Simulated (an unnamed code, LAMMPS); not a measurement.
# Molecular dynamics of glassy 69SiO2-26B2O3-2CaO-2MgO (mol %) (146 atoms), part 2 of 3

How do the atoms of glassy 69SiO2-26B2O3-2CaO-2MgO (mol %) (146 atoms) move, and what local order do they keep?

unnamed code; Kohn-Sham DFT, LDA, PAW (set soft_2), plane waves.

The cell: 29 Si, 22 B, 1 Ca, 1 Mg and 93 O. The quench rate of 50 K/ps is many orders above laboratory rates. The network of bonds at the start is that of the classical potential that made the cell. The Brillouin zone is sampled at Γ only, in a cell whose shortest periodic width is 12 Å.

So far. Step 3 (Single point at the start): Neighbours are counted within 2.16 Å (O-Si), 1.83 Å (O-B), 2.83 Å (O-Ca), 2.43 Å (O-Mg).

### 4. Dynamics started at 300 K

A Langevin thermostat couples each atom to a heat bath, at the price of damped dynamics. The time step is 1.0 fs.

File input.yaml:

```yaml
crystal:
  lattice:
    - [12.00998, 0.0, 0.0]
    - [0.0, 12.00998, 0.0]
    - [0.0, 0.0, 12.00998]
  atoms:
    [... the 146 atom lines of step 3 ...]
kpoints:
  mp_grid: { grid: [1, 1, 1] }
hamiltonian:
  xc: lda
scf:
  occupations: { method: fixed }
output:
  forces: true
md:
  timestep: 1.0
  n_steps: 130
  ensemble: nvt_langevin
  temperature: 300
  initial_velocities: maxwell_boltzmann
  seed: 5951
```

Command:

```sh
> dft run input.yaml --threads 4 --pin off --max-ram 8192MiB --backend cpu --events-out ev --progress --plain --runs-dir out
```

What it wrote:

```text
Warning: md: disabling space-group detection — thermal motion breaks the input geometry's symmetry, so no spatial operation reduces the k-mesh or symmetrises the density; time reversal is kept, so that k and −k are solved as one point where they differ and the mesh holds both, and exact exchange and, on two spinor components, a DFT+U term hold to it where the run has them: [...]
[...]
Crystal: 146 atoms, lattice volume = 1732.315 Å³
Basis set: ecut = 420 eV, 33833 PW (Γ)
Bands: 526, of which v1, the nominal top of the filled ones, is band 380 counted from 1 (379 counted from 0)
Symmetry: 1 space group operations
k-points: 1
[...]
SCF iter   1: F=—  HF=-76392.624795 eV  |F-HF|=—  |Δ(HF+E_count)|=         —  Δρ=1.41e-2  dr2=3.15e0  ethr=1.77e-3  ⟨swp⟩=6.0  Hψ=1877  notcnv=0  defer=144
[...]
SCF iter  10: F=-76391.704840 eV  HF=-76391.704840 eV  |F-HF|=2.12e-8  |Δ(HF+E_count)|=  8.44e-10  Δρ=1.69e-6  dr2=6.20e-8  ethr=1.32e-11  ⟨swp⟩=3.0  Hψ=2015  notcnv=0
SCF 1 converged in 10 iterations: F = -76391.704840 eV  dr2 = 6.20e-8
[...]
md step     0: t =     0.00 fs  T =   297.9 K  F+E_penalty+E_count = -76391.70484007 eV  E_kin = 5.622810 eV  (10 SCF iters)
[... from here on, the SCF cycles and remarks between the steps are left out ...]
md step     1: t =     1.00 fs  T =   303.1 K  F+E_penalty+E_count = -76391.84192545 eV  E_kin = 5.720053 eV  (9 SCF iters)
md step     2: t =     2.00 fs  T =   306.4 K  F+E_penalty+E_count = -76392.05108257 eV  E_kin = 5.782653 eV  (9 SCF iters)
md step     3: t =     3.00 fs  T =   323.5 K  F+E_penalty+E_count = -76392.32074237 eV  E_kin = 6.104225 eV  (9 SCF iters)
md step     4: t =     4.00 fs  T =   340.2 K  F+E_penalty+E_count = -76392.64589433 eV  E_kin = 6.420259 eV  (9 SCF iters)
md step     5: t =     5.00 fs  T =   359.0 K  F+E_penalty+E_count = -76393.00033423 eV  E_kin = 6.775824 eV  (6 SCF iters)
md step     6: t =     6.00 fs  T =   378.0 K  F+E_penalty+E_count = -76393.36226935 eV  E_kin = 7.134045 eV  (6 SCF iters)
md step     7: t =     7.00 fs  T =   383.3 K  F+E_penalty+E_count = -76393.71750020 eV  E_kin = 7.233969 eV  (6 SCF iters)
md step     8: t =     8.00 fs  T =   395.7 K  F+E_penalty+E_count = -76394.04393637 eV  E_kin = 7.467867 eV  (6 SCF iters)
md step     9: t =     9.00 fs  T =   400.9 K  F+E_penalty+E_count = -76394.32985569 eV  E_kin = 7.566630 eV  (6 SCF iters)
md step    10: t =    10.00 fs  T =   410.1 K  F+E_penalty+E_count = -76394.57713771 eV  E_kin = 7.739883 eV  (9 SCF iters)
md step    11: t =    11.00 fs  T =   427.4 K  F+E_penalty+E_count = -76394.77728747 eV  E_kin = 8.066035 eV  (6 SCF iters)
md step    12: t =    12.00 fs  T =   431.1 K  F+E_penalty+E_count = -76394.92321786 eV  E_kin = 8.136141 eV  (6 SCF iters)
md step    13: t =    13.00 fs  T =   438.9 K  F+E_penalty+E_count = -76395.02139471 eV  E_kin = 8.282174 eV  (6 SCF iters)
md step    14: t =    14.00 fs  T =   438.2 K  F+E_penalty+E_count = -76395.08952052 eV  E_kin = 8.270213 eV  (6 SCF iters)
md step    15: t =    15.00 fs  T =   447.1 K  F+E_penalty+E_count = -76395.13865258 eV  E_kin = 8.437625 eV  (6 SCF iters)
md step    16: t =    16.00 fs  T =   438.8 K  F+E_penalty+E_count = -76395.16320751 eV  E_kin = 8.281696 eV  (6 SCF iters)
md step    17: t =    17.00 fs  T =   435.4 K  F+E_penalty+E_count = -76395.18142084 eV  E_kin = 8.217290 eV  (6 SCF iters)
md step    18: t =    18.00 fs  T =   430.5 K  F+E_penalty+E_count = -76395.20735681 eV  E_kin = 8.124277 eV  (6 SCF iters)
md step    19: t =    19.00 fs  T =   428.5 K  F+E_penalty+E_count = -76395.26872937 eV  E_kin = 8.087178 eV  (6 SCF iters)
md step    20: t =    20.00 fs  T =   424.7 K  F+E_penalty+E_count = -76395.39498252 eV  E_kin = 8.015120 eV  (8 SCF iters)
md step    21: t =    21.00 fs  T =   435.8 K  F+E_penalty+E_count = -76395.57907336 eV  E_kin = 8.224863 eV  (6 SCF iters)
md step    22: t =    22.00 fs  T =   440.3 K  F+E_penalty+E_count = -76395.80351881 eV  E_kin = 8.309732 eV  (6 SCF iters)
md step    23: t =    23.00 fs  T =   456.4 K  F+E_penalty+E_count = -76396.04909573 eV  E_kin = 8.613282 eV  (6 SCF iters)
[...]
md step   123: t =   123.00 fs  T =   300.7 K  F+E_penalty+E_count = -76399.96819299 eV  E_kin = 5.675225 eV  (6 SCF iters)
md step   124: t =   124.00 fs  T =   291.0 K  F+E_penalty+E_count = -76399.92807607 eV  E_kin = 5.491646 eV  (6 SCF iters)
md step   125: t =   125.00 fs  T =   284.6 K  F+E_penalty+E_count = -76399.89291462 eV  E_kin = 5.371717 eV  (6 SCF iters)
md step   126: t =   126.00 fs  T =   288.3 K  F+E_penalty+E_count = -76399.87649936 eV  E_kin = 5.440161 eV  (6 SCF iters)
md step   127: t =   127.00 fs  T =   286.8 K  F+E_penalty+E_count = -76399.89396813 eV  E_kin = 5.412684 eV  (6 SCF iters)
md step   128: t =   128.00 fs  T =   293.6 K  F+E_penalty+E_count = -76399.94956293 eV  E_kin = 5.540084 eV  (6 SCF iters)
md step   129: t =   129.00 fs  T =   299.9 K  F+E_penalty+E_count = -76400.03759905 eV  E_kin = 5.660233 eV  (6 SCF iters)
md step   130: t =   130.00 fs  T =   306.1 K  F+E_penalty+E_count = -76400.13957430 eV  E_kin = 5.776981 eV  (8 SCF iters)
SCF converged after 8 iterations
Free energy (F): -76400.139574 eV
[...]
Internal energy: -76400.139574 eV  (E = F + TS)
E sigma→0 (E₀):  -76400.139574 eV
Fermi energy:    3.187043 eV
[...]
--- Forces (eV/Å), atoms counted from 1 ---
  atom   1  Si     1.25228045    -0.04557240    -0.57345368
  atom   2  Si    -1.81175296    -0.68731183    -0.13922105
  atom   3  Si     1.24375638     0.73455411     0.47307967
  atom   4  Si    -0.86155346    -0.61717871    -0.05879038
  atom   5  Si     1.20582607    -0.72488353     0.45594349
  atom   6  Si    -0.45063628     1.56195958    -0.69883964
  atom   7  Si     0.26193154    -0.46775209    -3.20401178
  atom   8  Si    -0.90388826     0.32268905    -1.05227936
  atom   9  Si     1.13950607    -0.45154796     0.75454225
  atom  10  Si    -0.01922553     2.78212063     1.95537952
  atom  11  Si     0.83118221     0.88001039     0.44536832
  atom  12  Si     1.44862679    -0.72385103    -2.59486665
  atom  13  Si    -0.25430007    -0.03162183     0.60261100
  atom  14  Si    -1.01584567    -0.00029971     3.46697588
[...]
atom 145  O     -0.42902801    -1.12256107     0.25187972
  atom 146  O      0.51884487    -0.76566198     0.25489744
  max |Σ_I F_I| component: 3.44e-4 eV/Å
--- MD trajectory: 130 steps, t = 0.0 → 130.0 fs ---
  final state: T = 306.1 K   F+E_penalty+E_count = -76400.13957430 eV   E_kin = 5.776981 eV
```

Elapsed: 31 min, on 4 threads of Arm Neoverse V2, shared host; peak memory 2.4 GiB; 2 h of CPU time.

The program notes that it switched symmetry off.

Rows from the run:

| time (fs) | T (K) | potential (meV/atom) |
| --- | --- | --- |
| 0.0 | 298 | 0.0 |
| 9.0 | 401 | -18.0 |
| 17.0 | 435 | -23.8 |
| 26.0 | 471 | -34.0 |
| 35.0 | 507 | -40.6 |
| 43.0 | 489 | -46.1 |
| 52.0 | 494 | -48.3 |
| 61.0 | 416 | -45.9 |
| 69.0 | 421 | -52.4 |
| 78.0 | 407 | -55.8 |
| 87.0 | 384 | -57.3 |
| 95.0 | 362 | -56.1 |
| 104.0 | 317 | -53.9 |
| 113.0 | 318 | -55.6 |
| 121.0 | 316 | -56.9 |
| 130.0 | 306 | -57.8 |

Mean square displacement from the first frame to the last: Si 0.14 Å², B 0.19 Å², Ca 0.16 Å², Mg 0.36 Å², O 0.21 Å².

Table of mean square displacement by time lag:

| time lag (fs) | B (Å²) | Ca (Å²) | Mg (Å²) | O (Å²) | Si (Å²) |
| --- | --- | --- | --- | --- | --- |
| 1.0 | 8.9e-5 | 2.1e-5 | 9.0e-5 | 6.0e-5 | 3.9e-5 |
| 6.0 | 0.00293 | 7.5e-4 | 0.00324 | 0.00209 | 0.00136 |
| 9.0 | 0.00590 | 0.00167 | 0.00724 | 0.00449 | 0.00292 |
| 14.0 | 0.0110 | 0.00395 | 0.0172 | 0.00984 | 0.00633 |
| 19.0 | 0.0152 | 0.00711 | 0.0305 | 0.0163 | 0.0101 |
| 25.0 | 0.0194 | 0.0119 | 0.0501 | 0.0250 | 0.0148 |
| 27.0 | 0.0209 | 0.0137 | 0.0573 | 0.0282 | 0.0163 |
| 33.0 | 0.0257 | 0.0197 | 0.0801 | 0.0385 | 0.0214 |
| 38.0 | 0.0295 | 0.0252 | 0.100 | 0.0478 | 0.0261 |
| 41.0 | 0.0318 | 0.0287 | 0.113 | 0.0535 | 0.0293 |
| 46.0 | 0.0362 | 0.0346 | 0.135 | 0.0631 | 0.0349 |
| 51.0 | 0.0420 | 0.0407 | 0.157 | 0.0729 | 0.0409 |
| 57.0 | 0.0502 | 0.0480 | 0.185 | 0.0849 | 0.0483 |
| 59.0 | 0.0529 | 0.0504 | 0.195 | 0.0890 | 0.0507 |
| 65.0 | 0.0605 | 0.0580 | 0.224 | 0.102 | 0.0579 |

Over the second half of 130 fs the temperature averages 354 K, falling from about 412 to 305 K (means over the first and last quarter of that half). From first frame to last Mg has the largest mean square displacement, 0.36 Å² at the end; the farthest move is 1.14 Å. The mean temperature of 354 K lies well off the 300 K of the input, so the thermostat hasn't yet brought the run to equilibrium. The count of bonds goes from 196 in the first frame to 196 in the last, by one set of cutoffs: 2 pairs passed out of them and 2 came within. The run spans 0.13 ps, too short for its means to be equilibrium values.

### 5. Distances and neighbours late in the run

The g(r) is a mean over the second half; what follows it is taken at the last frame.

Bonds before and after, by the cutoffs listed below:

| pair | bonds before | bonds after | mean before (Å) | mean after (Å) | spread before (Å) | spread after (Å) |
| --- | --- | --- | --- | --- | --- | --- |
| O-Si | 116 | 116 | 1.640 | 1.617 | 0.039 | 0.037 |
| O-B | 69 | 69 | 1.411 | 1.383 | 0.036 | 0.048 |
| O-Ca | 6 | 6 | 2.584 | 2.427 | 0.180 | 0.235 |
| O-Mg | 5 | 5 | 2.223 | 2.185 | 0.244 | 0.218 |

Density 2.50 g/cm³, 11.87 Å³ an atom.

Mean of 15 frames. Pair distribution functions g(r), in bins of 0.2 Å:

| r (Å) | total | O-O | O-Si | O-B | O-Ca | O-Mg | Si-Si |
| --- | --- | --- | --- | --- | --- | --- | --- |
| 1.20 | 0.04 | 0.00 | 0.00 | 0.21 | 0.00 | 0.00 | 0.00 |
| 1.40 | 2.24 | 0.00 | 0.00 | 11.62 | 0.00 | 0.00 | 0.00 |
| 1.60 | 2.87 | 0.00 | 11.01 | 0.41 | 0.00 | 0.00 | 0.00 |
| 1.80 | 0.09 | 0.00 | 0.34 | 0.00 | 0.00 | 0.85 | 0.00 |
| 2.00 | 0.05 | 0.00 | 0.00 | 0.00 | 1.84 | 3.79 | 0.00 |
| 2.20 | 0.21 | 0.43 | 0.00 | 0.01 | 0.87 | 3.07 | 0.00 |
| 2.40 | 0.88 | 2.03 | 0.00 | 0.06 | 1.83 | 0.62 | 0.00 |
| 2.60 | 1.47 | 3.02 | 0.06 | 0.19 | 1.54 | 0.23 | 0.00 |
| 2.80 | 1.06 | 1.39 | 0.22 | 0.38 | 1.60 | 0.12 | 1.29 |
| 3.00 | 0.73 | 0.75 | 0.33 | 0.71 | 1.56 | 0.59 | 2.90 |
| 3.20 | 0.84 | 0.69 | 0.92 | 1.13 | 0.45 | 1.37 | 1.44 |
| 3.40 | 0.90 | 0.62 | 1.27 | 1.34 | 0.77 | 0.30 | 0.05 |
| 3.60 | 1.09 | 0.62 | 1.42 | 2.04 | 0.31 | 0.19 | 0.41 |
| 3.80 | 1.21 | 0.75 | 1.77 | 1.73 | 0.98 | 0.99 | 0.67 |
| 4.00 | 1.23 | 0.87 | 1.58 | 1.43 | 0.97 | 1.55 | 1.14 |
| 4.20 | 0.98 | 0.90 | 1.25 | 0.69 | 1.60 | 1.87 | 0.81 |
| 4.40 | 0.94 | 1.17 | 0.69 | 0.64 | 1.63 | 1.68 | 1.25 |
| 4.60 | 1.02 | 1.29 | 0.77 | 0.70 | 1.06 | 1.38 | 1.10 |
| 4.80 | 1.17 | 1.55 | 0.78 | 0.75 | 1.49 | 0.75 | 1.79 |
| 5.00 | 1.06 | 1.23 | 0.76 | 0.96 | 0.56 | 0.69 | 1.35 |
| 5.20 | 0.90 | 0.92 | 0.84 | 1.02 | 0.49 | 0.39 | 0.73 |
| 5.40 | 0.87 | 0.78 | 1.00 | 0.99 | 0.54 | 0.29 | 0.90 |
| 5.60 | 0.93 | 0.77 | 0.97 | 1.27 | 0.82 | 1.19 | 0.74 |
| 5.80 | 0.94 | 0.81 | 1.17 | 0.97 | 0.96 | 1.01 | 0.78 |

Bonds by pair of elements; cutoffs follow the first minimum of g(r), held within bounds set by covalent radii, and pairs that aren't listed don't count as bonded:

| pair A-B | cutoff (Å) | bonds | mean length (Å) | spread (Å) | shortest (Å) | B about A | A about B |
| --- | --- | --- | --- | --- | --- | --- | --- |
| O-Si | 2.12 | 116 | 1.62 | 0.037 | 1.52 | 1.25 | 4 |
| O-B | 1.83 | 69 | 1.38 | 0.048 | 1.31 | 0.742 | 3.14 |
| O-Ca | 2.83 | 6 | 2.43 | 0.235 | 2.00 | 0.065 | 6 |
| O-Mg | 2.73 | 5 | 2.19 | 0.218 | 1.94 | 0.054 | 5 |

How many atoms have how many bonded neighbours:

| element | mean | 2 | 3 | 4 | 5 | 6 |
| --- | --- | --- | --- | --- | --- | --- |
| B | 3.14 | 0 | 19 | 3 | 0 | 0 |
| Ca | 6 | 0 | 0 | 0 | 0 | 1 |
| Mg | 5 | 0 | 0 | 0 | 1 | 0 |
| O | 2.11 | 83 | 10 | 0 | 0 | 0 |
| Si | 4 | 0 | 0 | 29 | 0 | 0 |

Bond angles, per cent of each kind in bins of 5°:

| angle (°) | O-Si-O | O-B-O | B-O-Si | Si-O-Si | O-Ca-O |
| --- | --- | --- | --- | --- | --- |
| 50–55 | 0.0 | 0.0 | 0.0 | 0.0 | 6.7 |
| 55–60 | 0.0 | 0.0 | 0.0 | 0.0 | 13.3 |
| 60–65 | 0.0 | 0.0 | 0.0 | 0.0 | 0.0 |
| 65–70 | 0.0 | 0.0 | 0.0 | 0.0 | 6.7 |
| 70–75 | 0.0 | 0.0 | 0.0 | 0.0 | 0.0 |
| 75–80 | 0.0 | 0.0 | 0.0 | 0.0 | 20.0 |
| 80–85 | 0.0 | 0.0 | 0.0 | 0.0 | 0.0 |
| 85–90 | 0.0 | 0.0 | 0.0 | 0.0 | 6.7 |
| 90–95 | 0.0 | 0.0 | 0.0 | 0.0 | 0.0 |
| 95–100 | 6.3 | 2.7 | 0.0 | 0.0 | 6.7 |
| 100–105 | 15.5 | 4.0 | 0.0 | 0.0 | 13.3 |
| 105–110 | 32.8 | 6.7 | 0.0 | 0.0 | 0.0 |
| 110–115 | 28.7 | 18.7 | 3.7 | 6.5 | 0.0 |
| 115–120 | 12.6 | 36.0 | 0.0 | 3.2 | 0.0 |
| 120–125 | 2.9 | 18.7 | 16.7 | 19.4 | 0.0 |
| 125–130 | 1.1 | 10.7 | 13.0 | 6.5 | 6.7 |
| 130–135 | 0.0 | 2.7 | 13.0 | 9.7 | 6.7 |
| 135–140 | 0.0 | 0.0 | 16.7 | 9.7 | 6.7 |
| 140–145 | 0.0 | 0.0 | 7.4 | 22.6 | 6.7 |
| 145–150 | 0.0 | 0.0 | 7.4 | 0.0 | 0.0 |
| 150–155 | 0.0 | 0.0 | 7.4 | 6.5 | 0.0 |
| 155–160 | 0.0 | 0.0 | 5.6 | 3.2 | 0.0 |
| 160–165 | 0.0 | 0.0 | 5.6 | 6.5 | 0.0 |
| 165–170 | 0.0 | 0.0 | 1.8 | 6.5 | 0.0 |
| 170–175 | 0.0 | 0.0 | 0.0 | 0.0 | 0.0 |
| 175–180 | 0.0 | 0.0 | 1.8 | 0.0 | 0.0 |

Bond angles (no mean is given where the spread exceeds 20°):

| angle | count | mean (°) | spread (°) |
| --- | --- | --- | --- |
| O-Si-O | 174 | 109 | 6 |
| O-B-O | 75 | 117 | 7.1 |
| B-O-Si | 54 | 138 | 13.9 |
| Si-O-Si | 31 | 138 | 15.4 |
| O-Ca-O | 15 | - | - |

Oxygen atoms by the number of network formers (Si, P, Ge, B, Al, As, Ga) bound to them:

| network formers bound to O | O atoms | per cent |
| --- | --- | --- |
| 0 | 0 | 0 |
| 1 | 2 | 2.2 |
| 2 | 90 | 96.8 |
| 3 | 1 | 1.1 |

Network units: each former by its oxygen neighbours and how many of them bridge to another former:

| former | O neighbours | bridging O | atoms |
| --- | --- | --- | --- |
| Si | 4 | 3 | 2 |
| Si | 4 | 4 | 27 |
| B | 3 | 3 | 19 |
| B | 4 | 4 | 3 |

Bond length by coordination (bonds to H left out):

| element | coordination | atoms | mean bond length (Å) |
| --- | --- | --- | --- |
| B | 3 | 19 | 1.37 |
| B | 4 | 3 | 1.46 |
| O | 2 | 83 | 1.53 |
| O | 3 | 10 | 1.81 |

Rings of the network by King's shortest-path rule, up to 12 atoms, one path for each pair of neighbours; H, halogens, alkali and alkaline-earth atoms are left out, and the last column divides by all other atoms, bonded or not:

| ring size (atoms) | rings | per network atom |
| --- | --- | --- |
| 8 | 5 | 0.035 |
| 10 | 6 | 0.042 |
| 12 | 16 | 0.111 |

With the cutoffs above, 86 % of B atoms have 3, all Ca atoms have 6, all Mg atoms have 5 and 89 % of O atoms have 2 bonded neighbours. The O-Si-O angle averages 109° with a spread of 6°. 97 % of the oxygens bridge two formers (Si and B) and 2 % are non-bridging; 1 % join three. The commonest Si unit has 4 oxygens, 4 of them shared with other formers (27 of 29 atoms). Rings of 12 atoms are the most common (59 % of those counted); sizes run from 8 to 12, where the search stops.

(Part 2 of 3 ends here.)

[Logs are printed without paths, hosts, clocks, repeated set-up lines and the standing remarks that a program may print on its own settings, such as how far it seeks lower states.]

[Hosts, paths, dates, database ids (printed as entryN), source tags and the programs' standing remarks are cut or masked in the printed files.]
